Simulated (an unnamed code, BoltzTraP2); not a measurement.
**Band extrema and thermoelectric coefficients of Mg3AsP (invented, antiperovskite type)**

Wanted: the gap, valleys, effective masses and constant-relaxation-time transport of Mg3AsP (invented, antiperovskite type).

Method: DFT PBE, scalar-relativistic, plane waves, PAW, in the unnamed code.

## 1. The structure

Symmetry: Pm-3m, No. 221, cubic system. Conventional cell: a = 5.135 Å, b = 5.135 Å, c = 5.135 Å, α = 90.00°, β = 90.00°, γ = 90.00°. As has 12 Mg at 3.63 Å nearest. Nearest to P lie 6 Mg at 2.57 Å. Mg has 2 P at 2.57 Å nearest. Farther neighbours are not listed.

As a file:

```cif
data_structure
_symmetry_space_group_name_H-M 'Pm-3m'
_symmetry_Int_Tables_number 221
_cell_length_a 5.1352
_cell_length_b 5.1352
_cell_length_c 5.1352
_cell_angle_alpha 90.000
_cell_angle_beta 90.000
_cell_angle_gamma 90.000
_cell_volume 135.42
loop_
_atom_site_label
_atom_site_type_symbol
_atom_site_symmetry_multiplicity
_atom_site_Wyckoff_symbol
_atom_site_fract_x
_atom_site_fract_y
_atom_site_fract_z
_atom_site_occupancy
As1 As 1 a 0.00000 0.00000 0.00000 1
P1 P 1 b 0.50000 0.50000 0.50000 1
Mg1 Mg 3 c 0.50000 0.50000 0.00000 1
```

## 2. A first look on a coarse mesh

A cheap first run: it tells metal from semiconductor and sets the mesh and the occupations of what follows.

Contents of input.yaml:

```yaml
crystal:
  lattice:
    - [5.1352, 0.0, 0.0]
    - [0.0, 5.1352, 0.0]
    - [0.0, 0.0, 5.1352]
  atoms:
    - { symbol: As, position: [0.0, 0.0, 0.0] }
    - { symbol: P, position: [0.5, 0.5, 0.5] }
    - { symbol: Mg, position: [0.5, 0.5, 0.0] }
    - { symbol: Mg, position: [0.5, 0.0, 0.5] }
    - { symbol: Mg, position: [0.0, 0.5, 0.5] }
kpoints:
  mp_grid: { grid: [4, 4, 4] }
hamiltonian:
  xc: pbe
scf:
  occupations: { method: gaussian, width: 0.1 }
output:
  forces: true
  stress: true
  eigenvalues: true
```

Command:

```console
$ dft run input.yaml --threads 4 --pin off --max-ram 9216MiB --backend cpu --events-out ev --progress --plain --runs-dir out
```

Numbers of over 12 decimals in the logs are rounded to 6 here.

What it wrote:

```text
Engine: dft, aarch64-unknown-linux-gnu
Pseudopotentials: kind: paw
Pseudopotential: As, paw, valence charge 15, recommended cutoff 420 eV (normal), As.paw
Pseudopotential: P, paw, valence charge 5, recommended cutoff 420 eV (normal), P.paw
Pseudopotential: Mg, paw, valence charge 10, recommended cutoff 420 eV (normal), Mg.paw
Functional definition: PBE
  parameter kappa = 0.804
  parameter beta = 0.066725
  exchange = pbe_x(kappa = kappa, mu = beta*pi^2/3)
  correlation = pbe_c(beta = beta)
Crystal: 5 atoms, lattice volume = 135.417 Å³
Basis set: ecut = 420 eV, 2601 PW (Γ), exchange–correlation on 72×72×72 points (8 copies of the dense FFT grid, shifted against one another)
Bands: 30, of which v1, the nominal top of the filled ones, is band 25 counted from 1 (24 counted from 0)
Symmetry: 48 space group operations
Space group: Pm-3m (ITA 221), of the structure as read, at distance tolerance 5.1e-5 Å
k-points: 10 of 64
Non-local potential: As, projectors of the file, l = 0: 2, l = 1: 2, l = 2: 3, l = 3: 1
Non-local potential: P, projectors of the file, l = 0: 2, l = 1: 2, l = 2: 2
Non-local potential: Mg, projectors of the file, l = 0: 3, l = 1: 2, l = 2: 1
PAW form: soft (Blöchl's): semilocal exchange-correlation on the pseudo side does not see the compensation charge
PAW one-centre angular grid: As, 590 points (default); XC on 64 Gauss nodes
PAW one-centre angular grid: P, 110 points (default); XC on 64 Gauss nodes
PAW one-centre angular grid: Mg, 110 points (default); XC on 64 Gauss nodes
Initial density: superposition of atomic densities (neutral atoms: chi_scale 0, normalization atom), corrected by the library's trained network
Initial wavefunctions: pseudopotential atomic-orbital guess
Functional: x = pbe(κ = 0.804, μ = 0.219515), c = pbe(β = 0.066725)
SCF iter   1: F=—  HF=-11384.019614 eV  |F-HF|=—  |Δ(HF+E_count)|=         —  Δρ=3.95e-3  dr2=9.40e-2  ethr=1.77e-3  ⟨swp⟩=6.9  Hψ=1423  notcnv=0
preconditioner: auto → Resta (q_TF=auto, 2.311 Å⁻¹)  ε∞=4.7  [insulator: Δε(μ)=0.369 eV  Ē_g=6.667 eV  σ=0.100 eV  W_gap=0.68  n_scr=26 (ndim 8)  ℏωp=12.8 eV  f_vac=0.000  D(μ)=0.51/eV (n_scr^D=0)  ε∞_Penn≈4.7]
SCF iter   2: F=—  HF=-11383.999685 eV  |F-HF|=—  |Δ(HF+E_count)|=   1.99e-2  Δρ=1.07e-3  dr2=5.05e-3  ethr=1.88e-4  ⟨swp⟩=1.9  Hψ=417  notcnv=0  defer=3
SCF iter   3: F=—  HF=-11383.998299 eV  |F-HF|=—  |Δ(HF+E_count)|=   1.39e-3  Δρ=6.42e-4  dr2=9.28e-4  ethr=1.01e-5  ⟨swp⟩=2.0  Hψ=423  notcnv=0  defer=3
SCF iter   4: F=—  HF=-11383.998185 eV  |F-HF|=—  |Δ(HF+E_count)|=   1.14e-4  Δρ=3.07e-4  dr2=1.79e-4  ethr=1.86e-6  ⟨swp⟩=2.0  Hψ=329  notcnv=0  defer=3
SCF iter   5: F=—  HF=-11383.998174 eV  |F-HF|=—  |Δ(HF+E_count)|=   1.06e-5  Δρ=5.57e-5  dr2=4.11e-6  ethr=3.58e-7  ⟨swp⟩=2.0  Hψ=369  notcnv=0  defer=3
SCF iter   6: F=—  HF=-11383.998281 eV  |F-HF|=—  |Δ(HF+E_count)|=   1.07e-4  Δρ=1.34e-5  dr2=1.93e-7  ethr=8.22e-9  ⟨swp⟩=2.0  Hψ=464  notcnv=0  defer=3
SCF iter   7: F=-11383.998281 eV  HF=-11383.998281 eV  |F-HF|=2.98e-9  |Δ(HF+E_count)|=   1.08e-7  Δρ=2.02e-6  dr2=7.15e-9  ethr=2.00e-10  ⟨swp⟩=9.6  Hψ=1407  notcnv=0
SCF 1 converged in 7 iterations: F = -11383.998281 eV  dr2 = 7.15e-9
  greatest PAW one-centre occupation: 1.000 electrons in one spin orbital (limit 2), on the Mg atom at site 4 (counted from 0), in its partial waves of l = 0
SCF converged after 7 iterations
Free energy (F): -11383.998281 eV
Harris-Foulkes:  -11383.998281 eV  (|F-HF|=2.98e-9)
Internal energy: -11383.995446 eV  (E = F + TS)
E sigma→0 (E₀):  -11383.996864 eV
Entropy (-TS):   -0.002835 eV (-0.567 meV/atom)
Fermi energy:    4.702408 eV
--- Per-component energies (eV) ---
  E_band       = -1425.391759
  E_kinetic    = 391.449952
  E_local      = -7236.123718  (includes V_loc(G=0)·N_el)
  E_nonlocal   = -350.657447
  E_hartree    = 2940.057591
  E_xc         = -222.735369
  E_vxc        = -245.601920  (∫ρ·V_xc dr)
  E_paw        = -3283.970329  (= ΣΔE_a)
  E_vpaw       = 135.423482  (= ΣTr[D̂ρ^β])
  E_aug_tail   = 0.000008  (compensation charges beyond the density's cutoff)
  E_ewald      = -3622.016135
  E_smearing   = -0.002835  (= −TS)
  E_closure    = 0.000000  (closes the sum)
  Σ components = -11383.998281   (vs F -11383.998281, Δ=0.00e0)
--- Forces (eV/Å), atoms counted from 1 ---
  atom   1  As    -0.00000000    -0.00000000     0.00000000
  atom   2  P      0.00000000    -0.00000000     0.00000000
  atom   3  Mg     0.00000000    -0.00000000     0.00000000
  atom   4  Mg     0.00000000    -0.00000000     0.00000000
  atom   5  Mg     0.00000000     0.00000000     0.00000000
  max |Σ_I F_I| component: 1.53e-28 eV/Å
--- Stress (GPa, compression-positive) ---
       -7.074392      -0.000000       0.000000
        0.000000      -7.074392       0.000000
        0.000000       0.000000      -7.074392
  P = ⅓ Tr σ = -7.0744 GPa (-70.744 kbar)
--- Band table (eV; the first three rows and the last of 10) ---
  k-point 0: bands = [... 21 lower, 1.3388, 4.1751, 4.6664, 4.6664, 4.6664, 4.8902, 4.8902, 9.1410, ... 1 higher]
  k-point 1: bands = [... 21 lower, 1.4601, 2.9343, 4.4107, 4.4107, 5.1865, 5.8981, 6.5095, 8.2634, ... 1 higher]
  k-point 2: bands = [... 21 lower, 1.6033, 2.3185, 4.1213, 4.1213, 5.7007, 7.1078, 7.2665, 7.8767, ... 1 higher]
  k-point 9: bands = [... 21 lower, 0.5704, 2.7082, 2.7082, 2.7082, 8.2372, 8.2372, 8.2372, 8.8265, ... 1 higher]
```

Elapsed: 0.65 s, on 4 threads of Arm Neoverse V2, shared host; peak memory 0.4 GiB; 2.1 s of CPU time.

Numbers from this step:

```yaml
free_energy: -11383.9983 eV
energy_at_zero_smearing: -11383.9969 eV
smearing_term_ts: 0.002835 eV
pressure: -7.074 GPa
energy_per_atom: -2276.7994 eV
volume_per_atom: 27.08 Å³
gap_on_the_ground_state_mesh: 0 eV
```

The cell starts stretched (-7.1 GPa), and the mesh shows no gap.

## 3. Relaxing the structure, smearing width 0.1 eV

Band edges move by tens of meV for each per cent of volume, so cell and ions are relaxed before anything is read from the bands.

input.yaml: that of step 2 with these lines changed.

```diff
@@ -12,3 +12,3 @@
 kpoints:
-  mp_grid: { grid: [4, 4, 4] }
+  mp_grid: { grid: [8, 8, 8] }
 hamiltonian:
@@ -21 +21,6 @@
   eigenvalues: true
+relax:
+  adjacent_minimum: "off"
+  f_tol: 0.005
+  max_steps: 80
+  cell: { stress_tol: 0.05 }
```

What it wrote:

```text
[...]
Crystal: 5 atoms, lattice volume = 135.417 Å³
Basis set: ecut = 420 eV, 2601 PW (Γ), exchange–correlation on 72×72×72 points (8 copies of the dense FFT grid, shifted against one another)
Bands: 30, of which v1, the nominal top of the filled ones, is band 25 counted from 1 (24 counted from 0)
Symmetry: 48 space group operations
[...]
k-points: 35 of 512
[...]
SCF iter   1: F=—  HF=-11384.047196 eV  |F-HF|=—  |Δ(HF+E_count)|=         —  Δρ=3.50e-3  dr2=7.46e-2  ethr=1.77e-3  ⟨swp⟩=6.7  Hψ=5004  notcnv=0
[...]
SCF iter   7: F=-11384.030836 eV  HF=-11384.030836 eV  |F-HF|=3.71e-9  |Δ(HF+E_count)|=   8.44e-8  Δρ=2.05e-6  dr2=8.55e-9  ethr=2.00e-10  ⟨swp⟩=9.7  Hψ=4748  notcnv=0
SCF 1 converged in 7 iterations: F = -11384.030836 eV  dr2 = 8.55e-9
[...]
relax step   1: F+E_penalty+E_count = -11384.03083602 eV  Δ(F+E_penalty+E_count) = +0.000e0 eV  max|allowed force component| = 3.863e-29 eV/Å  Δτ_max = 0.0000 Å  P = -7.102 GPa  Ω = 135.417 Å³  (7 SCF iters, dr2 threshold 1.00e-7 eV, accepted)
Crystal: 5 atoms, lattice volume = 116.562 Å³
Basis set: ecut = 420 eV, 2301 PW (Γ), exchange–correlation on 72×72×72 points (8 copies of the dense FFT grid, shifted against one another)
[...]
iter 1 solved again at ethr=3.73e-4 eV; its pass at ethr=3.10e-3 eV (dr2=1.87e-1 eV) is discarded
[...]
SCF iter   7: F=-11384.635998 eV  HF=-11384.635998 eV  |F-HF|=9.73e-8  |Δ(HF+E_count)|=   1.06e-6  Δρ=1.70e-5  dr2=4.22e-7  ethr=1.00e-9  ⟨swp⟩=9.7  Hψ=5102  notcnv=0
SCF 2 converged in 7 iterations: F = -11384.635998 eV  dr2 = 4.22e-7
[...]
relax step   2: F+E_penalty+E_count = -11384.63599756 eV  Δ(F+E_penalty+E_count) = -6.052e-1 eV  max|allowed force component| = 9.565e-30 eV/Å  Δτ_max = 0.0000 Å  P = -2.502 GPa  Ω = 116.562 Å³  energy of the carried Pulay correction = +9.692e-4 eV  (7 SCF iters, dr2 threshold 5.00e-7 eV, accepted)
Crystal: 5 atoms, lattice volume = 108.373 Å³
Basis set: ecut = 420 eV, 2103 PW (Γ), exchange–correlation on 72×72×72 points (8 copies of the dense FFT grid, shifted against one another)
[...]
SCF iter   6: F=-11384.677085 eV  HF=-11384.677085 eV  |F-HF|=2.51e-8  |Δ(HF+E_count)|=   1.09e-6  Δρ=8.96e-6  dr2=1.01e-7  ethr=1.00e-9  ⟨swp⟩=7.9  Hψ=5172  notcnv=0
SCF 3 converged in 6 iterations: F = -11384.677085 eV  dr2 = 1.01e-7
relax step   3: F+E_penalty+E_count = -11384.67708519 eV  Δ(F+E_penalty+E_count) = -4.109e-2 eV  max|allowed force component| = 2.740e-29 eV/Å  Δτ_max = 0.0000 Å  P = +1.144 GPa  Ω = 108.373 Å³  energy of the carried Pulay correction = +1.437e-3 eV  (6 SCF iters, dr2 threshold 5.00e-7 eV, accepted)
[...]
relax step   4: F+E_penalty+E_count = -11384.68482631 eV  Δ(F+E_penalty+E_count) = -7.741e-3 eV  max|allowed force component| = 1.261e-29 eV/Å  Δτ_max = 0.0000 Å  P = -0.055 GPa  Ω = 110.738 Å³  energy of the carried Pulay correction = +1.299e-3 eV  (5 SCF iters, dr2 threshold 5.00e-7 eV, accepted)
[...]
relax step   5: F+E_penalty+E_count = -11384.68485241 eV  Δ(F+E_penalty+E_count) = -2.610e-5 eV  max|allowed force component| = 4.692e-29 eV/Å  Δτ_max = 0.0000 Å  P = -0.002 GPa  Ω = 110.627 Å³  energy of the carried Pulay correction = +1.305e-3 eV  (5 SCF iters, dr2 threshold 7.61e-9 eV, accepted)
[...]
SCF iter   6: F=-11384.683906 eV  HF=-11384.683906 eV  |F-HF|=5.46e-12  |Δ(HF+E_count)|=  5.09e-11  Δρ=6.03e-8  dr2=4.10e-12  ethr=1.00e-12  ⟨swp⟩=6.7  Hψ=4223  notcnv=0
SCF 6 converged in 6 iterations: F = -11384.683906 eV  dr2 = 4.10e-12
relax step   6: F+E_penalty+E_count = -11384.68390631 eV  Δ(F+E_penalty+E_count) = +9.461e-4 eV  max|allowed force component| = 4.210e-29 eV/Å  Δτ_max = 0.0000 Å  P = -0.005 GPa  Ω = 110.627 Å³  stress off target by 4.84e-3 GPa  SCF on the basis re-selected at this cell (its energy is not comparable with the rows above)  (6 SCF iters)
basis re-selected at this cell: Δ(F+E_penalty+E_count) = +9.461e-4 eV, ΔP = -0.003 GPa vs the last step (what re-selecting the basis moved, of the pressure what is left beyond the Pulay correction that the steps carried, after the strain that the cell walked since its last selection, with what the two solves' SCF thresholds leave and, on support functions, any second-order correction that the steps lacked; it is no m [...]
SCF converged after 6 iterations
Free energy (F): -11384.683906 eV
[...]
Internal energy: -11384.683890 eV  (E = F + TS)
E sigma→0 (E₀):  -11384.683898 eV
Entropy (-TS):   -0.000016 eV (-0.003 meV/atom)
Fermi energy:    6.606831 eV
[...]
--- Stress (GPa, compression-positive) ---
       -0.004843       0.000000       0.000000
        0.000000      -0.004843       0.000000
        0.000000       0.000000      -0.004843
  P = ⅓ Tr σ = -0.0048 GPa (-0.048 kbar)
--- Band table (eV; the first three rows and the last of 35) ---
  k-point 0: bands = [... 21 lower, 2.6729, 6.4144, 6.4144, 6.4144, 6.7747, 6.8391, 6.8391, 10.8830, ... 1 higher]
  k-point 1: bands = [... 21 lower, 2.7184, 5.5214, 6.3002, 6.3002, 6.9364, 7.2286, 7.7690, 10.6820, ... 1 higher]
  k-point 2: bands = [... 21 lower, 2.8387, 4.6302, 6.0128, 6.0128, 7.2249, 8.1849, 8.9481, 10.4149, ... 1 higher]
  k-point 34: bands = [... 21 lower, 1.8956, 3.8695, 3.8695, 3.8695, 10.7772, 10.7772, 10.7772, 11.3689, ... 1 higher]
--- Relaxed structure (5 steps of the walk, 5 accepted, 1 SCFs on fresh bases) ---
  F+E_penalty+E_count = -11384.68390631 eV   max|allowed force component| = 4.210e-29 eV/Å   (the final SCF, on the basis selected at the relaxed cell)
  cell:  # Å, volume = 110.6273 Å³
    - [4.800511, 0, 0]
    - [0, 4.800511, 0]
    - [0, 0, 4.800511]
  atoms:
    - { symbol: As, position: [0, 0, 0] }
    - { symbol: P, position: [0.500000, 0.500000, 0.500000] }
    - { symbol: Mg, position: [0.500000, 0.500000, 0] }
    - { symbol: Mg, position: [0.500000, 0, 0.500000] }
    - { symbol: Mg, position: [0, 0.500000, 0.500000] }
```

It took 10 s on 4 threads; peak memory 0.49 GiB; 38 s of CPU time.

Step by step:

```csv
step,energy less that of the first step (eV),largest force component (eV/Å),pressure (GPa),volume (Å³)
1,0.0000,0.0000,-7.10,135.42
2,-0.6052,0.0000,-2.50,116.56
3,-0.6462,0.0000,1.14,108.37
4,-0.6540,0.0000,-0.06,110.74
5,-0.6540,0.0000,0.00,110.63
6*,-0.6531,0.0000,0.00,110.63
```

Relaxation steps marked * repeat the geometry before them on a plane-wave basis chosen anew for their cell, so energy and pressure can jump there.

Forces are held to the 48 operations that the run works with; a distortion that breaks them can't arise in this run.

```csv
"conventional cell, symmetrised",before,after,change
a (Å),5.135,4.801,-6.5 %
b (Å),5.135,4.801,-6.5 %
c (Å),5.135,4.801,-6.5 %
volume (Å³/atom),27.08,22.13,-18.3 %
```

Final coordinates:

```xyz
5
Lattice="4.8005 0.0000 0.0000 0.0000 4.8005 0.0000 0.0000 0.0000 4.8005" Properties=species:S:1:pos:R:3 pbc="T T T"
As    0.0000    0.0000    0.0000
P     2.4003    2.4003    2.4003
Mg    2.4003    2.4003    0.0000
Mg    2.4003    0.0000    2.4003
Mg    0.0000    2.4003    2.4003
```

This step gave:

```yaml
free_energy: -11384.6839 eV
pressure: -0.004843 GPa
energy_per_atom: -2276.9368 eV
volume_per_atom: 22.13 Å³
vbm_k: 0, 0, 0
cbm_k: 0, 0, 0
gap_on_the_ground_state_mesh: 0.3604 eV
direct_gap_on_the_ground_state_mesh: 0.3604 eV
```

The relaxation ends with a pressure of 0.00 GPa.

## 4. Relaxing the structure, smearing width 0.02 eV

This relaxation starts from the cell in which the run before ended, with a plane-wave basis chosen for that cell.

input.yaml, the sections that differ from step 3:

```yaml
crystal:
  lattice:
    - [4.8005113506, 0.0, 0.0]
    - [0.0, 4.8005113506, 0.0]
    - [0.0, 0.0, 4.8005113506]
  atoms:
    - { symbol: As, position: [0.0, 0.0, 0.0] }
    - { symbol: P, position: [0.5, 0.5, 0.5] }
    - { symbol: Mg, position: [0.5, 0.5, 0.0] }
    - { symbol: Mg, position: [0.5, 0.0, 0.5] }
    - { symbol: Mg, position: [0.0, 0.5, 0.5] }
scf:
  occupations: { method: gaussian, width: 0.02 }
# kpoints, hamiltonian, output, relax: as in step 3
```

What it wrote:

```text
[...]
Crystal: 5 atoms, lattice volume = 110.627 Å³
Basis set: ecut = 420 eV, 2109 PW (Γ), exchange–correlation on 72×72×72 points (8 copies of the dense FFT grid, shifted against one another)
Bands: 30, of which v1, the nominal top of the filled ones, is band 25 counted from 1 (24 counted from 0)
Symmetry: 48 space group operations
[...]
k-points: 35 of 512
[...]
--- Relaxed structure (1 steps of the walk, 1 accepted, 1 SCFs on fresh bases) ---
[...]
cell:  # Å, volume = 110.6273 Å³
    - [4.8005113506, 0.0, 0.0]
    - [0.0, 4.8005113506, 0.0]
    - [0.0, 0.0, 4.8005113506]
  atoms:
    - { symbol: As, position: [0.0, 0.0, 0.0] }
    - { symbol: P, position: [0.5, 0.5, 0.5] }
    - { symbol: Mg, position: [0.5, 0.5, 0.0] }
    - { symbol: Mg, position: [0.5, 0.0, 0.5] }
    - { symbol: Mg, position: [0.0, 0.5, 0.5] }
[key lines of the parts left out:]
SCF converged after 5 iterations
Free energy (F): -11384.683905 eV
Fermi energy:    6.595158 eV
P = ⅓ Tr σ = -0.0051 GPa (-0.051 kbar)
```

It took 3.3 s on 4 threads; peak memory 0.46 GiB.

Little changed from the start: no atom moved by 0.005 Å and no cell edge by 0.1 %.

Numbers from this step:

- pressure: -0.005081 GPa

## 5. Tight relaxation

The runs that follow take small differences, which need a base closer to rest than an ordinary relaxation gives.

input.yaml: that of step 4 with these lines changed.

```diff
@@ -16,3 +16,3 @@
 scf:
-  occupations: { method: gaussian, width: 0.02 }
+  occupations: { method: fixed }
 output:
@@ -23,4 +23,4 @@
   adjacent_minimum: "off"
-  f_tol: 0.005
-  max_steps: 80
-  cell: { stress_tol: 0.05 }
+  f_tol: 0.001
+  max_steps: 60
+  cell: { stress_tol: 0.01 }
```

What it wrote:

```text
[...]
Crystal: 5 atoms, lattice volume = 110.627 Å³
Basis set: ecut = 420 eV, 2109 PW (Γ), exchange–correlation on 72×72×72 points (8 copies of the dense FFT grid, shifted against one another)
Bands: 30, of which v1, the nominal top of the filled ones, is band 25 counted from 1 (24 counted from 0)
Symmetry: 48 space group operations
[...]
k-points: 35 of 512
[...]
--- Relaxed structure (1 steps of the walk, 1 accepted, 1 SCFs on fresh bases) ---
[...]
cell:  # Å, volume = 110.6273 Å³
    - [4.8005113506, 0.0, 0.0]
    - [0.0, 4.8005113506, 0.0]
    - [0.0, 0.0, 4.8005113506]
  atoms:
    - { symbol: As, position: [0.0, 0.0, 0.0] }
    - { symbol: P, position: [0.5, 0.5, 0.5] }
    - { symbol: Mg, position: [0.5, 0.5, 0.0] }
    - { symbol: Mg, position: [0.5, 0.0, 0.5] }
    - { symbol: Mg, position: [0.0, 0.5, 0.5] }
[key lines of the parts left out:]
SCF converged after 6 iterations
Free energy (F): -11384.683905 eV
Fermi energy:    6.414373 eV
P = ⅓ Tr σ = -0.0051 GPa (-0.051 kbar)
```

The job ended after 3.4 s (4 threads; peak memory 0.46 GiB; 13 s of CPU time).

Little changed from the start: no atom moved by 0.005 Å and no cell edge by 0.1 %.

Numbers from this step:

| Quantity | Value |
| --- | --- |
| pressure | -0.005083 GPa |

[end of part 1 of 3]

[Launcher and loader lines and one remark on files are left out of these logs.]

[Logs are printed without paths, hosts, clocks, repeated set-up lines and the standing remarks that a program may print on its own settings, such as how far it seeks lower states.]

[Hosts, paths, dates, database ids (printed as entryN), source tags and the programs' standing remarks are cut or masked in the printed files.]
